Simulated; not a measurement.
# Quasiparticle gap of BP (honeycomb monolayer)

How far does one-shot GW move the PBE gap of BP (honeycomb monolayer)?

Method: PBE, then G0W0 on it, plane waves, PAW.

## (1) Starting point

The cell holds 2 atoms: 1 B and 1 P. Cell: a = 3.213 Å, b = 3.213 Å, c = 23.200 Å, α = 90.0°, β = 90.0°, γ = 120.0°. Vacuum lies along c.

The structure was relaxed with PBE. The runs that relaxed it are not among those shown. The Coulomb interaction is cut off across the vacuum.

## (2) The PBE band structure

The cheap functional maps the bands first; the places of the edges decide which points the dearer methods must see.

This step: DFT, PBE, plane waves, PAW; PAW set soft_1.

input.yaml

```yaml
crystal:
  lattice:
    - [3.2134492997, 0.0, 0.0]
    - [-1.6067246498, 2.7829287273, 0.0]
    - [0.0, 0.0, 23.2]
  atoms:
    - { symbol: B, position: [0.3333333333, 0.6666666667, 0.4999992744] }
    - { symbol: P, position: [0.6666666667, 0.3333333333, 0.5000007256] }
  periodic: [true, true, false]
kpoints:
  mp_grid: { grid: [9, 9, 1] }
  band_path:
    path:
      - [0, 0, 0]
      - [0.5, 0, 0]
      - [0.3333333333333, 0.3333333333333, 0]
      - [0, 0, 0]
    npoints: 10
hamiltonian:
  xc: pbe
  pseudopotentials: { kind: paw, paw: { folder: soft_1 } }
scf:
  occupations: { method: fermi_dirac, width: 0.02 }
  n_extra_bands: 4
output:
  eigenvalues: true
  write_density: true
  write_potential: true
  elf: true
  volumetric_format: npy
```

Started as:

```sh
$ dft run input.yaml --threads 4 --pin off --max-ram 17510MiB --backend cpu --events-out ev --progress --plain --runs-dir out
```

Numbers of over 12 decimals in the logs are rounded to 6 here.

What it wrote:

```text
Warning: the atoms were moved onto the symmetric positions of the space group found under crystal.symmetry.tolerance 1.0e-5 (fractional; no operation is sought that the atoms, as they stand in a round, miss by more than twice it, and no atom is moved by as much as it), and the run uses the moved positions. Before a round's move an operation carried an atom to 3.37e-5 Å from where it should land, the largest such dist [...]
scf.n_extra_bands = 4 over 4 filled bands (N_el = 8.0): the run solves 8 bands
Engine: dft, aarch64-unknown-linux-gnu
Pseudopotentials: kind: paw
Pseudopotential: B, paw, valence charge 3, recommended cutoff 420 eV (normal), soft_1/B.paw
Pseudopotential: P, paw, valence charge 5, recommended cutoff 420 eV (normal), soft_1/P.paw
Functional definition: PBE
  parameter kappa = 0.804
  parameter beta = 0.066725
  exchange = pbe_x(kappa = kappa, mu = beta*pi^2/3)
  correlation = pbe_c(beta = beta)
Crystal: 2 atoms, lattice volume = 207.473 Å³
Basis set: ecut = 420 eV, 4085 PW (Γ)
Bands: 8, of which v1, the nominal top of the filled ones, is band 4 counted from 1 (3 counted from 0)
Symmetry: 12 space group operations
Space group: P-6m2 (ITA 187), of the structure as read, at distance tolerance 5.9e-5 Å
k-points: 12 of 81 (time reversal used)
Non-local potential: B, projectors of the file, l = 0: 2, l = 1: 2, l = 2: 1
Non-local potential: P, projectors of the file, l = 0: 2, l = 1: 2, l = 2: 1
PAW form: soft (Blöchl's): semilocal exchange-correlation on the pseudo side does not see the compensation charge
PAW one-centre angular grid: B, 110 points (default); XC on 64 Gauss nodes
PAW one-centre angular grid: P, 110 points (default); XC on 64 Gauss nodes
Initial density: superposition of atomic densities (neutral atoms: chi_scale 0, normalization atom)
Initial wavefunctions: pseudopotential atomic-orbital guess
Functional: x = pbe(κ = 0.804, μ = 0.219515), c = pbe(β = 0.066725)
SCF iter   1: F=—  HF=-912.491655 eV  |F-HF|=—  |Δ(HF+E_count)|=         —  Δρ=3.09e-2  dr2=2.40e0  ethr=3.10e-3  ⟨swp⟩=12.2  Hψ=1345  notcnv=0
preconditioner: auto → LDOS  [metal: Δε(μ)=0.038 eV  Ē_g=11.972 eV  σ=0.020 eV  W_gap=0.45  n_scr=10 (ndim 8)  ℏωp=7.3 eV  f_vac=0.766  D(μ)=0.99/eV (n_scr^D=6)  β→1.0]
SCF iter   2: F=—  HF=-911.646114 eV  |F-HF|=—  |Δ(HF+E_count)|=   8.46e-1  Δρ=9.63e-3  dr2=1.32e-1  ethr=3.10e-3  ⟨swp⟩=4.8  Hψ=392  notcnv=0
preconditioner: auto → none  [insulator: Δε(μ)=1.117 eV  Ē_g=11.187 eV  σ=0.020 eV  W_gap=1.00  n_scr=10 (ndim 8)  ℏωp=7.3 eV  f_vac=0.781  D(μ)=0.00/eV (n_scr^D=0)  ε∞_Penn≈1.4  β→0.5]
SCF iter   3: F=—  HF=-911.677448 eV  |F-HF|=—  |Δ(HF+E_count)|=   3.13e-2  Δρ=1.95e-3  dr2=4.44e-3  ethr=1.65e-3  ⟨swp⟩=3.7  Hψ=283  notcnv=0
SCF iter   4: F=—  HF=-911.684747 eV  |F-HF|=—  |Δ(HF+E_count)|=   7.30e-3  Δρ=7.71e-4  dr2=1.62e-3  ethr=5.55e-5  ⟨swp⟩=4.4  Hψ=288  notcnv=0
SCF iter   5: F=—  HF=-911.684583 eV  |F-HF|=—  |Δ(HF+E_count)|=   1.64e-4  Δρ=7.67e-5  dr2=5.92e-6  ethr=2.02e-5  ⟨swp⟩=3.6  Hψ=208  notcnv=0
SCF iter   6: F=—  HF=-911.684583 eV  |F-HF|=—  |Δ(HF+E_count)|=   3.44e-7  Δρ=1.68e-5  dr2=6.39e-7  ethr=7.39e-8  ⟨swp⟩=3.1  Hψ=222  notcnv=0
SCF iter   7: F=-911.684583 eV  HF=-911.684583 eV  |F-HF|=5.29e-8  |Δ(HF+E_count)|=   2.25e-8  Δρ=1.15e-6  dr2=2.13e-9  ethr=1.25e-9  ⟨swp⟩=7.9  Hψ=622  notcnv=0
SCF 1 converged in 7 iterations: F = -911.684583 eV  dr2 = 2.13e-9
  greatest PAW one-centre occupation: 0.767 electrons in one spin orbital (limit 2), on the P atom at site 1 (counted from 0), in its partial waves of l = 0
NSCF: frozen V_eff on 31 k-points
WARN: The output density's exchange-correlation potential varies sharply where the density is thin. Do not read a vacuum level from v_tot or v_xc, or from such a field of the output density. On a cell that repeats whose density bears no net charge and no dipole along the vacuum's axis use v_es (v_loc + v_h of the components); under efield.dipole_correction with no amplitude use v_es + v_field, which holds any externa [...]
SCF converged after 7 iterations
Free energy (F): -911.684583 eV
Harris-Foulkes:  -911.684583 eV  (|F-HF|=5.29e-8)
Internal energy: -911.684583 eV  (E = F + TS)
E sigma→0 (E₀):  -911.684583 eV
Fermi energy:    -4.674112 eV
--- Per-component energies (eV) ---
  E_band       = -89.097755
  E_kinetic    = 117.413969
  E_local      = -3424.638854  (includes V_loc(G=0)·N_el)
  E_nonlocal   = 40.685917
  E_hartree    = 1643.094911
  E_xc         = -104.960644
  E_vxc        = -98.457742  (∫ρ·V_xc dr)
  E_paw        = -636.391203  (= ΣΔE_a)
  E_vpaw       = -10.290676  (= ΣTr[D̂ρ^β])
  E_aug_tail   = 0.000005  (compensation charges beyond the density's cutoff)
  E_ewald      = 1453.111316
  E_smearing   = -0.000000  (= −TS)
  E_closure    = 0.000000  (closes the sum)
  Σ components = -911.684583   (vs F -911.684583, Δ=0.00e0)
--- Band table (eV; the first three rows and the last of 12) ---
  k-point 0: bands = ["-18.8010", "-9.2591", "-6.7840", "-6.7840", "-1.3598 (-1.3599°)", "-0.4727", "-0.4727", "-0.2348"]
  k-point 1: bands = ["-18.6140", "-9.0559", "-7.6882", "-7.1273", "-1.1649 (-1.1650°)", "-0.7628 (-0.7629°)", "-0.0004", "0.2684"]
  k-point 2: bands = ["-18.0629", "-9.5798", "-8.4559", "-7.8080", "-1.4467", "-0.3967 (-0.3968°)", "0.5003", "0.7461"]
  k-point 11: bands = ["-15.3784", "-13.0327", "-11.3832", "-5.1204", "-4.2278", "1.2595", "2.1497", "3.3227"]
  ° read free of the cell's end (the report's vacuum.weakly_bound_levels)
```

Elapsed: 2.5 s, on 4 threads of Arm Neoverse V1, shared host; peak memory 0.4 GiB; 8.5 s of CPU time.

Numbers from this step:

- filled bands: 4
- gap: 0.8926 eV
- valence top at: K
- conduction bottom at: K
- least direct gap: 0.8926 eV
- cell height: 23.2 Å
- thickness between outer atoms: 0 Å
- ionisation potential (top face): 5.120 eV
- electron affinity (top face): 4.228 eV

The gap is direct, at (0.333, 0.333, 0.000).

Electronic bands along the path, in eV, zero at the top of the highest nominally filled band; v1 is the highest filled band, c1 the lowest empty one:

| point | v4 | v3 | v2 | v1 | c1 | c2 | c3 | c4 |
| --- | --- | --- | --- | --- | --- | --- | --- | --- |
| Γ | -13.68 | -4.14 | -1.66 | -1.66 | 3.76 | 4.65 | 4.65 | 4.89 |
| halfway | -12.75 | -4.97 | -3.13 | -2.85 | 3.53 | 4.96 | 5.11 | 6.08 |
| M | -10.90 | -8.32 | -3.65 | -1.05 | 1.47 | 2.83 | 7.83 | 8.78 |
| halfway | -10.65 | -8.12 | -5.00 | -0.71 | 1.39 | 4.82 | 7.54 | 8.04 |
| K | -10.26 | -7.91 | -6.26 | 0.00 | 0.89 | 6.38 | 7.27 | 8.44 |
| halfway | -12.45 | -5.29 | -3.79 | -2.80 | 4.55 | 4.83 | 5.39 | 6.44 |
| Γ | -13.68 | -4.14 | -1.66 | -1.66 | 3.76 | 4.65 | 4.65 | 4.89 |

The electronic bands as a text plot (rows in eV, shown from -8.0 to 4.9 only):

```
    4.6 |+++++  ++                 +                +++++++++++++
    4.1 |   ++++    ++            +                      +++++++
    3.5 |+++    ++++++          ++                ++            +
    3.0 |             ++++++++++
    2.5 |               ++                     +++
    1.9 |                 ++                 ++
    1.4 |                   ++++++++++     ++
    0.9 |                             +++++
    0.3 |
   -0.2 |                            ********
   -0.8 |                      ******        **
   -1.3 |                 *****
   -1.8 |*****          **                     ***         ******
   -2.4 |   ******    **                          **     ****
   -2.9 |         ****                              *****
   -3.4 |     ****    ********                        *****
   -4.0 |*********            ****                  **     ******
   -4.5 |                         *               **  ***
   -5.0 |         **               *           ***  **
   -5.6 |                           **       **
   -6.1 |           **                *******     **
   -6.7 |             **                       ***
   -7.2 |
   -7.7 |               **           **********
         Γ                   M           K                      Γ
```

Electrostatic potential energy in the ca plane at fractional y = 0.333, with atoms of P within 0.2 Å of it. With pseudopotentials it is smooth inside the atoms' cores, unlike the true potential.

Ten even steps from '0' (-35 eV) to '9' (0 eV), each cell a mean:
```
99999999999999999999742379999999999999999999
99999999999999999998300038999999999999999999
99999999999999999997200017999999999999999999
99999999999999999998400038999999999999999999
99999999999999999999753479999999999999999999
99999999999999999999877789999999999999999999
99999999999999999999987889999999999999999999
99999999999999999999877789999999999999999999
```
Columns run along c (16.0 Å, from fractional 0.16 to 0.84 of the cell; values clipped at the 3rd and 97th percentile), rows up along a (3.2 Å). Atoms in or near the plane, at fractional coordinates: P at (0.50, 0.67).

ELF in the ca plane at fractional y = 0.333, with atoms of P within 0.2 Å of it. It is the smooth field of the valence electrons, not physical close to the nuclei.

Values, 5 rows by 16 columns, each cell a mean:
```
0.00 0.00 0.00 0.00 0.00 0.04 0.38 0.73 0.68 0.59 0.11 0.00 0.00 0.00 0.00 0.00
0.00 0.00 0.00 0.00 0.00 0.07 0.53 0.57 0.26 0.71 0.20 0.01 0.00 0.00 0.00 0.00
0.00 0.00 0.00 0.00 0.00 0.04 0.39 0.73 0.67 0.60 0.12 0.00 0.00 0.00 0.00 0.00
0.00 0.00 0.00 0.00 0.00 0.01 0.14 0.53 0.63 0.28 0.03 0.00 0.00 0.00 0.00 0.00
0.00 0.00 0.00 0.00 0.00 0.01 0.13 0.52 0.62 0.27 0.03 0.00 0.00 0.00 0.00 0.00
```
Columns run along c (16.0 Å, from fractional 0.16 to 0.84 of the cell), rows up along a (3.2 Å). Atoms in or near the plane, at fractional coordinates: P at (0.50, 0.67).

## (3) G0W0 on the 6×6×1 mesh

G0W0 replaces the xc potential by the self-energy, built once from these orbitals. Only a window of levels is corrected, while the sums run over the empty bands that the input names. This step takes PAW set soft_1 files.

This step: G0W0 on PBE, plane waves, PAW; PAW set soft_1.

input.yaml, the sections that differ from step 2:

```yaml
kpoints:
  mp_grid: { grid: [6, 6, 1] }
scf:
  occupations: { method: fixed }
  convergence: { dr2_threshold: 1.0e-10 }
gw:
  n_empty_bands: 402
  ecut_chi: 90.0
  qp_bands: [v2, c2]
  qp_kpoints: band_edges
  screening: { model: contour_deformation }
# crystal, hamiltonian: as in step 2
# output: removed
```

What it wrote:

```text
[...]
Crystal: 2 atoms, lattice volume = 207.473 Å³
Basis set: ecut = 420 eV, 4085 PW (Γ)
Bands: 8, of which v1, the nominal top of the filled ones, is band 4 counted from 1 (3 counted from 0)
Symmetry: 12 space group operations
[...]
k-points: 7 of 36 (time reversal used)
[...]
SCF iter   1: F=—  HF=-912.465675 eV  |F-HF|=—  |Δ(HF+E_count)|=         —  Δρ=3.05e-2  dr2=2.31e0  ethr=3.10e-3  ⟨swp⟩=7.6  Hψ=517  notcnv=0  defer=13
[...]
SCF iter   9: F=-911.674686 eV  HF=-911.674686 eV  |F-HF|=6.37e-12  |Δ(HF+E_count)|=  8.30e-12  Δρ=1.16e-7  dr2=1.83e-11  ethr=1.25e-12  ⟨swp⟩=11.1  Hψ=469  notcnv=0
SCF 1 converged in 9 iterations: F = -911.674686 eV  dr2 = 1.83e-11
[...]
NSCF: frozen V_eff on 7 k-points
G₀W₀ screening: q 1/7
[... further progress lines ...]
SCF converged after 9 iterations
Free energy (F): -911.674686 eV
[...]
Internal energy: -911.674686 eV  (E = F + TS)
E sigma→0 (E₀):  -911.674686 eV
Fermi energy:    -5.113835 eV
[...]
--- Band table (eV; the first three rows and the last of 7) ---
[...]
° read free of the cell's end (the report's vacuum.weakly_bound_levels)
--- G₀W₀: contour deformation, 7 samples at zero and on the imaginary axis and 2 off it, 36 q-points, 402 empty bands' worth ---
  eigenvalues of the whole cell's RPA ε∞ on this k-mesh (on a slab, of 1 + 4πα/V) = 1.1058, 7.3137, 7.3137; static W/v taken at q = 0 is 0.383268
  gw.qp_kpoints: band_edges: 5 of 7 stored k-points solved, in 1 pass; an edge of the gap read off the rows below is read off those points alone
    valence top: of the k-points left out ik 5 came nearest to being solved in a further pass, in band 4 (counted from 1, as in the quasiparticle table): it holds the edge there only if its correction is more favourable than any solved in that band by at least 1.232 eV; those differ by 0.076 eV
    conduction bottom: of the k-points left out ik 5 came nearest to being solved in a further pass, in band 5 (counted from 1, as in the quasiparticle table): it holds the edge there only if its correction is more favourable than any solved in that band by at least 0.918 eV; those differ by 0.444 eV
  `?` marks the rows in doubt; gw_qp.tsv's column doubts and the gw_qp event give each row's grounds
    ik  band        ε_KS         Σx   Σc(E_QP)       V_xc       Z   E_QP_lin       E_QP  E_QP is
     0     3     -6.7859   -17.7456     2.2581   -15.1305  0.6137    -7.1635    -7.1428  root
     0     4     -6.7859   -17.7456     2.2581   -15.1305  0.6137    -7.1635    -7.1428  root
     0     5     -1.3602    -1.6845    -2.5741    -4.2401  0.6978    -1.3787    -1.3788  root
     0     6     -0.4725    -7.7077    -5.0109   -13.2103  0.6051     0.0676     0.0191  root
     1     3     -8.5830   -18.1599     2.9427   -14.8583  0.5771    -8.9656    -8.9418  root ?
     1     4     -7.4604   -17.7247     2.4695   -14.8858  0.6057    -7.8534    -7.8298  root
     1     5     -1.1761    -6.8565    -4.5535   -11.8204  0.6183    -0.7358    -0.7657  root
     1     6     -0.7590    -2.3249    -2.8158    -5.1824  0.6866    -0.7171    -0.7173  root
     2     3     -8.4023   -17.9176     2.8570   -14.6729  0.5899    -8.8152    -8.7900  root ?
     2     4     -7.5021   -14.0066     2.2693   -11.4192  0.5493    -7.8416    -7.8202  root ?
     2     5     -1.9618    -7.7046    -4.6126   -12.7427  0.6196    -1.5044    -1.5363  root
     2     6     -1.5949    -6.7885    -4.7158   -11.6924  0.5435    -1.4021    -1.4069  root ?
     3     3     -8.7692   -18.0237     3.0135   -14.6132  0.5887    -9.1938    -9.1662  root ?
     3     4     -6.1702   -13.6861     1.3428   -12.0156  0.5969    -6.5152    -6.4978  root ?
     3     5     -3.6518    -7.1308    -3.5520   -10.8846  0.6189    -3.4444    -3.4500  root
     3     6     -2.2866    -7.7450    -4.5315   -12.6894  0.6188    -1.8459    -1.8736  root
     6     3    -11.3844   -17.5540     4.0247   -13.2274  0.5078   -11.7096   -11.6862  root ?
     6     4     -5.1138   -13.7042     0.6809   -12.7303  0.6142    -5.4194    -5.4068  root
     6     5     -4.2335    -7.4720    -3.3237   -11.0068  0.6167    -4.0164    -4.0224  root
     6     6      1.2594    -3.4067    -4.2323    -7.7591  0.6798     1.3806     1.3794  root
```

Wall time 91 s (4 threads); peak memory 2.7 GiB.

This step gave:

```yaml
bands_summed: 406
plane_waves_in_the_screening_matrix: 425
q_points_in_the_mesh: 36
g0w0_gap_on_the_mesh: 1.384 eV
k_of_the_valence_top: 0.3333, 0.3333, 0
k_of_the_conduction_bottom: 0.3333, 0.3333, 0
starting_gap_on_the_mesh: 0.8803 eV
z_at_the_valence_top: 0.6142
z_at_the_conduction_bottom: 0.6167
least_direct_g0w0_gap_on_the_computed_points: 1.384 eV
```

The gap on the mesh goes from 0.88 eV to 1.38 eV, a correction of +0.50 eV. Between the two edge states, bare exchange in place of the xc potential would open the gap by 4.51 eV, and correlation takes back 4.00 eV.

Limits: finite bands, cutoff and mesh; coarse mesh for a sheet. v1 is the top filled band, c1 the lowest empty one. Levels before and after the correction, in eV, zero at the valence-band top of each column:

|  | conduction bottom | valence top |
| --- | --- | --- |
| Kohn-Sham | 0.88 | 0.00 |
| G0W0 | 1.38 | 0.00 |

|  | level | occupation | energy (eV) |
| --- | --- | --- | --- |
| Kohn-Sham | (0.333 0.333 0) v2 | 2 | -6.271 |
| Kohn-Sham | (0.333 0.333 0) v1 | 2 | 0.000 |
| Kohn-Sham | (0.333 0.333 0) c1 | 0 | 0.880 |
| Kohn-Sham | (0.333 0.333 0) c2 | 0 | 6.373 |
| G0W0 | (0.333 0.333 0) v2 | 2 | -6.279 |
| G0W0 | (0.333 0.333 0) v1 | 2 | 0.000 |
| G0W0 | (0.333 0.333 0) c1 | 0 | 1.384 |
| G0W0 | (0.333 0.333 0) c2 | 0 | 6.786 |

The parts of the quasiparticle energy at the two band edges (eV; QP = start + Σx + Σc − Vxc):

| run | edge | start | Σx | Σc | Vxc | Z | QP |
| --- | --- | --- | --- | --- | --- | --- | --- |
| G0W0 | valence top | -5.11 | -13.70 | 0.68 | -12.73 | 0.61 | -5.41 |
| G0W0 | conduction bottom | -4.23 | -7.47 | -3.32 | -11.01 | 0.62 | -4.02 |

## (4) Outcome

```yaml
pbe_gap: 0.89 eV, direct
g0w0_gap_on_the_mesh: 1.38 eV, from k = (0.333, 0.333, 0.000) to k = (0.333, 0.333, 0.000)
gw_settings: 6×6×1 mesh, 402 empty bands, screening to 90 eV, PAW set soft_1 files
known_limits: not at the basis limit; coarse mesh for a sheet
```

The correction moves the gap on the mesh from 0.88 eV to 1.38 eV (+0.50 eV): the valence edge shifts by −0.29 eV and the conduction edge by +0.21 eV on the run's own scale; in a sheet such absolute shifts are far from their band limit. Z is 0.61 and 0.62 at the edges, low enough that weight is lost to satellites. The GW step took 91 s, about 36 times the 2.5 s of the PBE step. The run is at finite bands, cutoff and mesh; with a second rung (406 bands and 90 eV gave 1.38 eV, 742 bands and 135 eV 1.39 eV), a line in one over the bands estimates the limit at 1.40 eV on this mesh. The mesh in the plane is coarse for a sheet; gap and any exciton binding can still move on denser ones.

[Paths, hosts, dates, memory and timing lines, banners, echoed tables and standing remarks are left out of the program output.]

[Logs are printed without paths, hosts, clocks, repeated set-up lines and the standing remarks that a program may print on its own settings, such as how far it seeks lower states.]

[Runs of the session that timed out or met a known fault of the program may be left out.]

[Cells called generated may have been cut or substituted from an entry of the Crystallography Open Database or the Materials Project.]

[Hosts, paths, dates, database ids (printed as entryN), source tags and the programs' standing remarks are cut or masked in the printed files.]
